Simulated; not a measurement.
# Electron–phonon scattering in Os-Re-Re-Os stack of (100) layers

Question: is the lattice of Os-Re-Re-Os stack of (100) layers stable, and if so, what are its coupling constant and resistivity?

Method: DFT PBEsol, scalar-relativistic, plane waves, PAW; PAW set soft_1.

### 1. The structure

The cell holds 4 atoms: 2 Os and 2 Re. Cell: a = 2.750 Å, b = 2.750 Å, c = 16.833 Å, α = 90.0°, β = 90.0°, γ = 90.0°. Vacuum lies along c.

Coordinates:

```cif
data_structure
_symmetry_space_group_name_H-M 'P 1'
_symmetry_Int_Tables_number 1
_cell_length_a 2.7498
_cell_length_b 2.7498
_cell_length_c 16.8333
_cell_angle_alpha 90.000
_cell_angle_beta 90.000
_cell_angle_gamma 90.000
_cell_volume 127.29
loop_
_atom_site_label
_atom_site_type_symbol
_atom_site_fract_x
_atom_site_fract_y
_atom_site_fract_z
_atom_site_occupancy
Os1 Os 0.00000 0.00000 0.32673 1
Re2 Re 0.50000 0.50000 0.44224 1
Re3 Re 0.00000 0.00000 0.55776 1
Os4 Os 0.50000 0.50000 0.67327 1
```

### 2. Rough relaxation

The start is far from rest, so a relaxation with loose thresholds does the first part.

File input.yaml:

```yaml
crystal:
  lattice:
    - [2.74983, 0.0, 0.0]
    - [0.0, 2.74983, 0.0]
    - [0.0, 0.0, 16.83326]
  atoms:
    - { symbol: Os, position: [0.0, 0.0, 0.32673408] }
    - { symbol: Re, position: [0.5, 0.5, 0.44224469] }
    - { symbol: Re, position: [0.0, 0.0, 0.55775531] }
    - { symbol: Os, position: [0.5, 0.5, 0.67326592] }
  periodic: [true, true, false]
kpoints:
  mp_grid: { grid: [8, 8, 1] }
hamiltonian:
  xc: pbesol
  pseudopotentials: { kind: paw, paw: { folder: soft_1 }, xc_functional: pbe }
scf:
  occupations: { method: gaussian, width: 0.1 }
output:
  forces: true
  stress: true
  eigenvalues: true
relax:
  adjacent_minimum: "off"
  f_tol: 0.05
  max_steps: 80
  cell: { stress_2d_tol: 0.02 }
```

Started as:

```bash
$ dft run input.yaml --threads 4 --pin off --max-ram 12288MiB --backend cpu --events-out ev --progress --plain --runs-dir out
```

Numbers of over 12 decimals in the logs are rounded to 6 here.

Log:

```text
Warning: crystal.periodic: the lattice vector that does not repeat stood 0.000° off the slab's normal, 16.833 Å along it as the deck builds it. The run solves the slab on a vector along the normal, 35.467 Å long, with every atom where it was (on the deck's vector they left 11.00 Å outside them, and the widest stretch free of ions among them is 1.94 Å). A fractional position that the run reports is one of the run's ce [...]
The last accepted step is kept in <dir> (removed where the run ends without a failure and the disk answers)
crystal.periodic: the lattice vector that does not repeat stood 0.000° off the slab's normal, 16.833 Å along it as the deck builds it. The run solves the slab on a vector along the normal, 35.467 Å long, with every atom where it was (on the deck's vector they left 11.00 Å outside them, and the widest stretch free of ions among them is 1.94 Å). A fractional position that the run reports is one of the run's cell, which [...]
Engine: dft, aarch64-unknown-linux-gnu
Pseudopotentials: kind: paw
Pseudopotential: Os, paw, valence charge 16, recommended cutoff 420 eV (normal), soft_1/Os.paw
Pseudopotential: Re, paw, valence charge 15, recommended cutoff 420 eV (normal), soft_1/Re.paw
Functional definition: PBEsol
  exchange = pbesol_x
  correlation = pbesol_c
Crystal: 4 atoms, lattice volume = 268.182 Å³
Basis set: ecut = 420 eV, 5331 PW (Γ), exchange–correlation on 40×40×480 points (8 copies of the dense FFT grid, shifted against one another)
Bands: 38, of which v1, the nominal top of the filled ones, is band 31 counted from 1 (30 counted from 0)
Symmetry: 16 space group operations
Space group: P4/nmm (ITA 129), of the structure as read, at distance tolerance 6.4e-5 Å
k-points: 15 of 64
Non-local potential: Os, projectors of the file, l = 0: 3, l = 1: 2, l = 2: 2, l = 3: 1
Non-local potential: Re, projectors of the file, l = 0: 3, l = 1: 2, l = 2: 2, l = 3: 1
PAW form: soft (Blöchl's): semilocal exchange-correlation on the pseudo side does not see the compensation charge
PAW frozen core: Os, regenerated for the run's functional, and the local potential with it (the file was generated under x = pbe(κ = 0.804, μ = 0.219515), c = pbe(β = 0.066725))
PAW frozen core: Re, regenerated for the run's functional, and the local potential with it (the file was generated under x = pbe(κ = 0.804, μ = 0.219515), c = pbe(β = 0.066725))
PAW one-centre angular grid: Os, 590 points (default); XC on 64 Gauss nodes
PAW one-centre angular grid: Re, 590 points (default); XC on 64 Gauss nodes
Initial density: superposition of atomic densities (neutral atoms: chi_scale 0, normalization atom)
Initial wavefunctions: pseudopotential atomic-orbital guess
Functional: x = pbesol(κ = 0.804, μ = 0.123457), c = pbesol(β = 0.046)
SCF iter   1: F=—  HF=-43978.775039 eV  |F-HF|=—  |Δ(HF+E_count)|=         —  Δρ=3.07e-2  dr2=1.46e1  ethr=3.10e-3  ⟨swp⟩=16.9  Hψ=4379  notcnv=0
preconditioner: auto → LDOS  [metal: Δε(μ)=0.054 eV  Ē_g=5.290 eV  σ=0.100 eV  W_gap=0.29  n_scr=24 (ndim 8)  ℏωp=12.4 eV  f_vac=0.716  D(μ)=4.84/eV (n_scr^D=20)  β→1.0]
SCF iter   2: F=—  HF=-43977.940996 eV  |F-HF|=—  |Δ(HF+E_count)|=   8.34e-1  Δρ=2.25e-2  dr2=3.98e0  ethr=3.10e-3  ⟨swp⟩=4.5  Hψ=1783  notcnv=0  defer=26
SCF iter   3: F=—  HF=-43977.233774 eV  |F-HF|=—  |Δ(HF+E_count)|=   7.07e-1  Δρ=6.96e-3  dr2=3.97e-1  ethr=3.10e-3  ⟨swp⟩=3.9  Hψ=1459  notcnv=0  defer=24
SCF iter   4: F=—  HF=-43977.160798 eV  |F-HF|=—  |Δ(HF+E_count)|=   7.30e-2  Δρ=1.80e-3  dr2=1.71e-2  ethr=6.40e-4  ⟨swp⟩=3.2  Hψ=1192  notcnv=0  defer=24
SCF iter   5: F=—  HF=-43977.158277 eV  |F-HF|=—  |Δ(HF+E_count)|=   2.52e-3  Δρ=6.46e-4  dr2=2.77e-3  ethr=2.76e-5  ⟨swp⟩=3.7  Hψ=1214  notcnv=0  defer=24
SCF iter   6: F=—  HF=-43977.158297 eV  |F-HF|=—  |Δ(HF+E_count)|=   1.99e-5  Δρ=1.91e-4  dr2=1.52e-4  ethr=4.47e-6  ⟨swp⟩=3.5  Hψ=1102  notcnv=0  defer=24
SCF iter   7: F=—  HF=-43977.158289 eV  |F-HF|=—  |Δ(HF+E_count)|=   8.12e-6  Δρ=5.58e-5  dr2=9.02e-6  ethr=2.45e-7  ⟨swp⟩=4.1  Hψ=1295  notcnv=0  defer=24
SCF iter   8: F=—  HF=-43977.158174 eV  |F-HF|=—  |Δ(HF+E_count)|=   1.15e-4  Δρ=2.43e-5  dr2=2.28e-6  ethr=1.45e-8  ⟨swp⟩=3.7  Hψ=1323  notcnv=0  defer=24
SCF iter   9: F=—  HF=-43977.158175 eV  |F-HF|=—  |Δ(HF+E_count)|=   7.94e-7  Δρ=7.05e-6  dr2=1.16e-7  ethr=3.68e-9  ⟨swp⟩=3.5  Hψ=1075  notcnv=0  defer=24
SCF iter  10: F=-43977.158175 eV  HF=-43977.158175 eV  |F-HF|=1.74e-8  |Δ(HF+E_count)|=   3.60e-7  Δρ=2.66e-6  dr2=2.01e-8  ethr=1.61e-10  ⟨swp⟩=19.3  Hψ=3669  notcnv=0
SCF 1 converged in 10 iterations: F = -43977.158175 eV  dr2 = 2.01e-8
  greatest PAW one-centre occupation: 1.000 electrons in one spin orbital (limit 2), on the Os atom at site 3 (counted from 0), in its partial waves of l = 0
relax step   1: F+E_penalty+E_count = -43977.15817545 eV  Δ(F+E_penalty+E_count) = +0.000e0 eV  max|allowed force component| = 1.971e0 eV/Å  Δτ_max = 0.0000 Å  P = -20.135 N/m  Ω = 268.182 Å³  fix = [c, alpha, beta]  reactions: c +0.000 N/m  (10 SCF iters, dr2 threshold 1.00e-7 eV, accepted)
Crystal: 4 atoms, lattice volume = 252.508 Å³
Basis set: ecut = 420 eV, 4923 PW (Γ), exchange–correlation on 40×40×480 points (8 copies of the dense FFT grid, shifted against one another)
Initial density: handed on by an earlier stage of this run
Initial wavefunctions: those handed on with the density
SCF iter   1: F=—  HF=-43977.713320 eV  |F-HF|=—  |Δ(HF+E_count)|=         —  Δρ=1.63e-2  dr2=2.95e0  ethr=3.10e-3  ⟨swp⟩=15.4  Hψ=3532  notcnv=0
preconditioner: auto → LDOS  [metal: Δε(μ)=0.016 eV  Ē_g=5.967 eV  σ=0.100 eV  W_gap=0.09  n_scr=24 (ndim 8)  ℏωp=12.8 eV  f_vac=0.730  D(μ)=4.34/eV (n_scr^D=18)  β→1.0]
SCF iter   2: F=—  HF=-43977.656750 eV  |F-HF|=—  |Δ(HF+E_count)|=   5.66e-2  Δρ=1.19e-2  dr2=9.56e-1  ethr=3.10e-3  ⟨swp⟩=3.5  Hψ=1360  notcnv=0  defer=25
SCF iter   3: F=—  HF=-43977.430196 eV  |F-HF|=—  |Δ(HF+E_count)|=   2.27e-1  Δρ=1.82e-3  dr2=1.35e-2  ethr=1.54e-3  ⟨swp⟩=3.5  Hψ=1177  notcnv=0  defer=25
SCF iter   4: F=—  HF=-43977.436676 eV  |F-HF|=—  |Δ(HF+E_count)|=   6.48e-3  Δρ=8.95e-4  dr2=2.01e-3  ethr=2.17e-5  ⟨swp⟩=3.3  Hψ=1441  notcnv=0  defer=23
SCF iter   5: F=—  HF=-43977.436725 eV  |F-HF|=—  |Δ(HF+E_count)|=   4.95e-5  Δρ=2.85e-4  dr2=2.57e-4  ethr=3.24e-6  ⟨swp⟩=3.5  Hψ=1216  notcnv=0  defer=23
SCF iter   6: F=—  HF=-43977.436594 eV  |F-HF|=—  |Δ(HF+E_count)|=   1.31e-4  Δρ=1.07e-4  dr2=2.09e-5  ethr=4.14e-7  ⟨swp⟩=4.2  Hψ=1380  notcnv=0  defer=23
[...]
SCF iter   5: F=—  HF=-43977.701963 eV  |F-HF|=—  |Δ(HF+E_count)|=   3.12e-4  Δρ=2.24e-4  dr2=9.66e-5  ethr=7.24e-6  ⟨swp⟩=2.9  Hψ=962  notcnv=0  defer=24
SCF iter   6: F=—  HF=-43977.701911 eV  |F-HF|=—  |Δ(HF+E_count)|=   5.26e-5  Δρ=6.10e-5  dr2=2.09e-5  ethr=1.56e-7  ⟨swp⟩=4.3  Hψ=1394  notcnv=0  defer=23
SCF iter   7: F=—  HF=-43977.701919 eV  |F-HF|=—  |Δ(HF+E_count)|=   7.96e-6  Δρ=2.21e-5  dr2=1.67e-6  ethr=3.37e-8  ⟨swp⟩=3.3  Hψ=1071  notcnv=0  defer=23
iter 8 did not close the SCF: its close was put off until two iterations running show no level that it waits for move by more than its bar (scf_convergence_deferred on its scf_iter line)
SCF iter   8: F=-43977.701919 eV  HF=-43977.701919 eV  |F-HF|=9.72e-8  |Δ(HF+E_count)|=   5.69e-7  Δρ=6.80e-6  dr2=2.20e-7  ethr=6.45e-10  ⟨swp⟩=20.7  Hψ=4181  notcnv=0
SCF iter   9: F=-43977.701919 eV  HF=-43977.701919 eV  |F-HF|=5.54e-8  |Δ(HF+E_count)|=   1.65e-7  Δρ=1.54e-6  dr2=1.10e-8  ethr=3.55e-10  ⟨swp⟩=4.9  Hψ=2452  notcnv=0
the search or the solves at the SCF's close seem to have found levels that the self-consistency loop had missed (the run counts 1). By its estimate they hold under 1e-12 electrons; where the run keeps them, the occupations were computed again with them
SCF 3 converged in 9 iterations: F = -43977.701919 eV  dr2 = 1.10e-8
relax step   3: F+E_penalty+E_count = -43977.70191939 eV  Δ(F+E_penalty+E_count) = -2.653e-1 eV  max|allowed force component| = 6.521e-1 eV/Å  Δτ_max = 0.1550 Å  P = -4.364 N/m  Ω = 257.246 Å³  energy of the carried Pulay correction = +1.209e-3 eV  fix = [c, alpha, beta]  reactions: c +0.000 N/m  (9 SCF iters, dr2 threshold 4.00e-7 eV, accepted)
[...]
relax step   4: F+E_penalty+E_count = -43977.73256378 eV  Δ(F+E_penalty+E_count) = -3.064e-2 eV  max|allowed force component| = 1.367e-1 eV/Å  Δτ_max = 0.0487 Å  P = -0.609 N/m  Ω = 257.063 Å³  energy of the carried Pulay correction = +1.230e-3 eV  fix = [c, alpha, beta]  reactions: c +0.000 N/m  (7 SCF iters, dr2 threshold 4.00e-7 eV, accepted)
[...]
relax step   5: F+E_penalty+E_count = -43977.73351365 eV  Δ(F+E_penalty+E_count) = -9.499e-4 eV  max|allowed force component| = 1.630e-2 eV/Å  Δτ_max = 0.0046 Å  P = +0.001 N/m  Ω = 256.748 Å³  energy of the carried Pulay correction = +1.266e-3 eV  fix = [c, alpha, beta]  reactions: c +0.000 N/m  (5 SCF iters, dr2 threshold 4.00e-7 eV, accepted)
Basis set: ecut = 420 eV, 5115 PW (Γ), exchange–correlation on 36×36×480 points (8 copies of the dense FFT grid, shifted against one another)
Initial wavefunctions: pseudopotential atomic-orbital guess (no wavefunctions were taken with the density)
iter 1 solved again at ethr=4.81e-8 eV; its pass at ethr=3.10e-3 eV (dr2=2.98e-5 eV) is discarded
SCF iter   1: F=—  HF=-43977.731903 eV  |F-HF|=—  |Δ(HF+E_count)|=         —  Δρ=5.60e-5  dr2=1.38e-6  ethr=4.81e-8  ⟨swp⟩=8.2  Hψ=7654  notcnv=0
preconditioner: auto → LDOS  [metal: Δε(μ)=0.016 eV  Ē_g=5.481 eV  σ=0.100 eV  W_gap=0.09  n_scr=24 (ndim 8)  ℏωp=12.7 eV  f_vac=0.723  D(μ)=3.61/eV (n_scr^D=16)  β→1.0]
SCF iter   2: F=—  HF=-43977.732040 eV  |F-HF|=—  |Δ(HF+E_count)|=   1.37e-4  Δρ=9.63e-6  dr2=1.61e-7  ethr=2.23e-9  ⟨swp⟩=3.6  Hψ=1388  notcnv=0
SCF iter   3: F=—  HF=-43977.732040 eV  |F-HF|=—  |Δ(HF+E_count)|=   3.94e-8  Δρ=3.15e-6  dr2=4.72e-8  ethr=2.60e-10  ⟨swp⟩=4.1  Hψ=1584  notcnv=0
SCF iter   4: F=—  HF=-43977.732040 eV  |F-HF|=—  |Δ(HF+E_count)|=   7.55e-9  Δρ=1.10e-6  dr2=3.25e-9  ethr=7.61e-11  ⟨swp⟩=3.5  Hψ=1137  notcnv=0
SCF iter   5: F=—  HF=-43977.732040 eV  |F-HF|=—  |Δ(HF+E_count)|=  4.29e-10  Δρ=2.57e-7  dr2=8.28e-10  ethr=5.24e-12  ⟨swp⟩=3.1  Hψ=1249  notcnv=0
SCF iter   6: F=—  HF=-43977.732040 eV  |F-HF|=—  |Δ(HF+E_count)|=   1.51e-9  Δρ=1.02e-7  dr2=7.19e-11  ethr=1.33e-12  ⟨swp⟩=4.1  Hψ=1297  notcnv=0
SCF iter   7: F=—  HF=-43977.732040 eV  |F-HF|=—  |Δ(HF+E_count)|=  3.06e-10  Δρ=3.52e-8  dr2=1.26e-11  ethr=1.00e-12  ⟨swp⟩=1.3  Hψ=638  notcnv=0
SCF iter   8: F=-43977.732040 eV  HF=-43977.732040 eV  |F-HF|=2.91e-11  |Δ(HF+E_count)|=  6.55e-11  Δρ=2.19e-8  dr2=1.90e-12  ethr=1.00e-12  ⟨swp⟩=15.1  Hψ=4287  notcnv=0
SCF 6 converged in 8 iterations: F = -43977.732040 eV  dr2 = 1.90e-12
relax step   6: F+E_penalty+E_count = -43977.73203990 eV  Δ(F+E_penalty+E_count) = +1.474e-3 eV  max|allowed force component| = 1.573e-2 eV/Å  Δτ_max = 0.0000 Å  P = +0.015 N/m  Ω = 256.748 Å³  fix = [c, alpha, beta]  reactions: c +0.000 N/m  stress off target by 1.46e-2 N/m on what of the cell is left free  SCF on the basis re-selected at this cell (its energy is not comparable with the rows above)  (8 SCF iters)
basis re-selected at this cell: Δ(F+E_penalty+E_count) = +1.474e-3 eV, ΔP = +0.013 N/m vs the last step (what re-selecting the basis moved, of the pressure what is left beyond the Pulay correction that the steps carried, after the strain that the cell walked since its last selection, with what the two solves' SCF thresholds leave and, on support functions, any second-order correction that the steps lacked; it is no measure of the basis error at this ecutwfc). The dense FFT grid was sized anew with the basis: this SCF ran on 18×18×240 points, the steps before it on 20×20×240, so part of this shift can come from that change (see relax.cell in the input reference). [rest of the remark cut]
SCF converged after 8 iterations
Free energy (F): -43977.732040 eV
Harris-Foulkes:  -43977.732040 eV  (|F-HF|=2.91e-11)
Internal energy: -43977.714009 eV  (E = F + TS)
E sigma→0 (E₀):  -43977.723024 eV
Entropy (-TS):   -0.018031 eV (-4.508 meV/atom)
Fermi energy:    -5.017144 eV
--- Per-component energies (eV) ---
  E_band       = -2126.129293
  E_kinetic    = 2031.592742
  E_local      = -307793.049448  (includes V_loc(G=0)·N_el)
  E_nonlocal   = 567.970058
  E_hartree    = 152474.718169
  E_xc         = -1171.287994
  E_vxc        = -1068.758933  (∫ρ·V_xc dr)
  E_paw        = -34983.045371  (= ΣΔE_a)
  E_vpaw       = -813.320890  (= ΣTr[D̂ρ^β])
  E_aug_tail   = 0.001030  (compensation charges beyond the density's cutoff)
  E_ewald      = 144894.424156
  E_core_change = 0.962649  (= ΣΔE_core)
  E_smearing   = -0.018031  (= −TS)
  E_closure    = 0.000000  (closes the sum)
  Σ components = -43977.732040   (vs F -43977.732040, Δ=0.00e0)
--- Forces (eV/Å), atoms counted from 1 ---
  atom   1  Os     0.00000000     0.00000000    -0.00148400
  atom   2  Re     0.00000000     0.00000000    -0.01573341
  atom   3  Re     0.00000000     0.00000000     0.01573341
  atom   4  Os     0.00000000     0.00000000     0.00148400
  max |Σ_I F_I| component: 4.34e-19 eV/Å
--- 2D stress c σ (N/m, compression-positive) ---
        0.014634       0.000000       0.000000
        0.000000       0.014634       0.000000
        0.000000       0.000000       0.000000
  P = ½ c Tr σ = 0.0146 N/m
--- Band table (eV; the first three rows and the last of 15) ---
  k-point 0: bands = [... 27 lower, -6.2959, -6.0511, -6.0511, -5.0264, -4.2136, -3.9437, -3.7475, -3.5120, ... 3 higher]
  k-point 1: bands = [... 27 lower, -6.1594, -5.8931, -5.5771, -5.5031, -5.1180, -4.7334, -4.4337, -3.7685, ... 3 higher]
  k-point 2: bands = [... 27 lower, -6.5896, -6.5239, -6.2301, -5.8076, -5.4151, -5.0105, -4.6020, -3.6875, ... 3 higher]
  k-point 14: bands = [... 27 lower, -4.5710, -3.4069, -3.4069, -2.3669, -2.3669, -1.2597, -1.2597, -0.7230, ... 3 higher]
--- Relaxed structure (5 steps of the walk, 5 accepted, 1 SCFs on fresh bases) ---
  F+E_penalty+E_count = -43977.73203990 eV   max|allowed force component| = 1.573e-2 eV/Å   (the final SCF, on the basis selected at the relaxed cell)
  cell:  # Å, volume = 256.7479 Å³
    - [2.690569, 0, 0.0]
    - [0, 2.690569, 0.0]
    - [0.0, 0.0, 35.466521]
  atoms:
    - { symbol: Os, position: [0, 0, 0.157586] }
    - { symbol: Re, position: [0.5, 0.5, 0.207922] }
    - { symbol: Re, position: [0, 0, 0.266702] }
    - { symbol: Os, position: [0.5, 0.5, 0.317038] }
```

Elapsed: 18 s, on 4 threads of Arm Neoverse V2, shared host; peak memory 0.65 GiB.

Relaxation path:

```
step  energy less that of the first step (eV)  largest force component (eV/Å)  volume (Å³)
   1                                   0.0000                          1.9713       268.18
   2                                  -0.2784                          2.2075       252.51
   3                                  -0.5437                          0.6521       257.25
   4                                  -0.5744                          0.1367       257.06
   5                                  -0.5753                          0.0163       256.75
  6*                                  -0.5739                          0.0157       256.75
```

Relaxation steps marked * repeat the geometry before them on a plane-wave basis chosen anew for their cell, so energy and pressure can jump there.

The run keeps the 16 symmetry operations that it works with, so distortions that break them were not tested.

```
cell as run  before  after  change
      a (Å)   2.750  2.691  -2.2 %
      b (Å)   2.750  2.691  -2.2 %
```

The atoms that moved most (Å, along periodic axes as changes of fractional coordinates times the final cell, across vacuum about the mean position):

```
atom     dx     dy      dz  length
 Os1  0.000  0.000   0.089   0.089
 Os4  0.000  0.000  -0.089   0.089
 Re2  0.000  0.000  -0.070   0.070
 Re3  0.000  0.000   0.070   0.070
```

The relaxed structure:

```xyz
4
Lattice="2.6906 0.0000 0.0000 0.0000 2.6906 0.0000 0.0000 0.0000 35.4665" Properties=species:S:1:pos:R:3
Os    0.0000    0.0000    5.5890
Re    1.3453    1.3453    7.3743
Re    0.0000    0.0000    9.4590
Os    1.3453    1.3453   11.2442
```

This step gave:

```yaml
metallic_on_mesh: yes
gap_on_the_k_mesh: 0 eV
```

The relaxation ends with a largest force component of 0.016 eV/Å.

### 3. Relaxing cell and atoms

The structure is brought to rest under this functional.

input.yaml, the sections that differ from step 2:

```yaml
crystal:
  lattice:
    - [2.6905690662, 0.0, 0.0]
    - [0.0, 2.6905690662, 0.0]
    - [0.0, 0.0, 35.466521122]
  atoms:
    - { symbol: Os, position: [0.0, 0.0, 0.1575855407] }
    - { symbol: Re, position: [0.5, 0.5, 0.2079217866] }
    - { symbol: Re, position: [0.0, 0.0, 0.2667021536] }
    - { symbol: Os, position: [0.5, 0.5, 0.3170383995] }
  periodic: [true, true, false]
kpoints:
  mp_grid: { grid: [12, 12, 1] }
relax:
  adjacent_minimum: "off"
  f_tol: 0.005
  max_steps: 80
  cell: { stress_2d_tol: 0.02 }
# hamiltonian, scf, output: as in step 2
```

Log:

```text
[the first part of the log is left out]
  E_aug_tail   = 0.001041  (compensation charges beyond the density's cutoff)
  E_ewald      = 143353.358324
  E_core_change = 0.962649  (= ΣΔE_core)
  E_smearing   = -0.019935  (= −TS)
  E_closure    = 0.000000  (closes the sum)
  Σ components = -43977.708637   (vs F -43977.708637, Δ=0.00e0)
--- Forces (eV/Å), atoms counted from 1 ---
  atom   1  Os    -0.00000000     0.00000000     0.00043881
  atom   2  Re     0.00000000     0.00000000    -0.00060467
[...]
0.000000      -0.007539       0.000000
        0.000000       0.000000       0.000000
  P = ½ c Tr σ = -0.0075 N/m
--- Band table (eV; the first three rows and the last of 28) ---
[...]
--- Relaxed structure (6 steps of the walk, 5 accepted, 1 SCFs on fresh bases) ---
[...]
cell:  # Å, volume = 260.4894 Å³
    - [2.710103, 0, 0.0]
    - [0, 2.710103, 0.0]
    - [0.0, 0.0, 35.466521122]
  atoms:
    - { symbol: Os, position: [0, 0, 0.158613] }
    - { symbol: Re, position: [0.5, 0.5, 0.207768] }
    - { symbol: Re, position: [0, 0, 0.266856] }
    - { symbol: Os, position: [0.5, 0.5, 0.316011] }
```

Elapsed: 35 s, on 4 threads; peak memory 0.73 GiB; 2.2 min of CPU time.

Step by step:

```
step  energy less that of the first step (eV)  largest force component (eV/Å)  volume (Å³)
   1                                   0.0000                          0.2315       256.75
   2                                  -0.0132                          0.0604       260.35
   3                                  -0.0126                          0.1119       260.25
   4                                  -0.0134                          0.0223       260.51
   5                                  -0.0134                          0.0077       260.50
   6                                  -0.0134                          0.0004       260.49
   7                                  -0.0140                          0.0006       260.49
```

The log counts 1 steps on a newly chosen plane-wave basis, not all of them marked here; energy and pressure can jump at such steps. Relaxation step 3 was tried and not accepted.

```
cell as run  before  after  change
      a (Å)   2.691  2.710  +0.7 %
      b (Å)   2.691  2.710  +0.7 %
```

The atoms that moved most (Å, along periodic axes as changes of fractional coordinates times the final cell, across vacuum about the mean position):

```
atom     dx     dy      dz  length
 Os1  0.000  0.000   0.036   0.036
 Os4  0.000  0.000  -0.036   0.036
 Re2  0.000  0.000  -0.005   0.005
 Re3  0.000  0.000   0.005   0.005
```

Final coordinates:

```xyz
4
Lattice="2.7101 0.0000 0.0000 0.0000 2.7101 0.0000 0.0000 0.0000 35.4665" Properties=species:S:1:pos:R:3
Os    0.0000    0.0000    5.6255
Re    1.3551    1.3551    7.3688
Re    0.0000    0.0000    9.4644
Os    1.3551    1.3551   11.2078
```

The relaxation ends with a largest force component of 6.0e-4 eV/Å.

[end of part 1 of 5]

[Logs are printed without paths, hosts, clocks, repeated set-up lines and the standing remarks that a program may print on its own settings, such as how far it seeks lower states.]

[Hosts, paths, dates, database ids (printed as entryN), source tags and the programs' standing remarks are cut or masked in the printed files.]
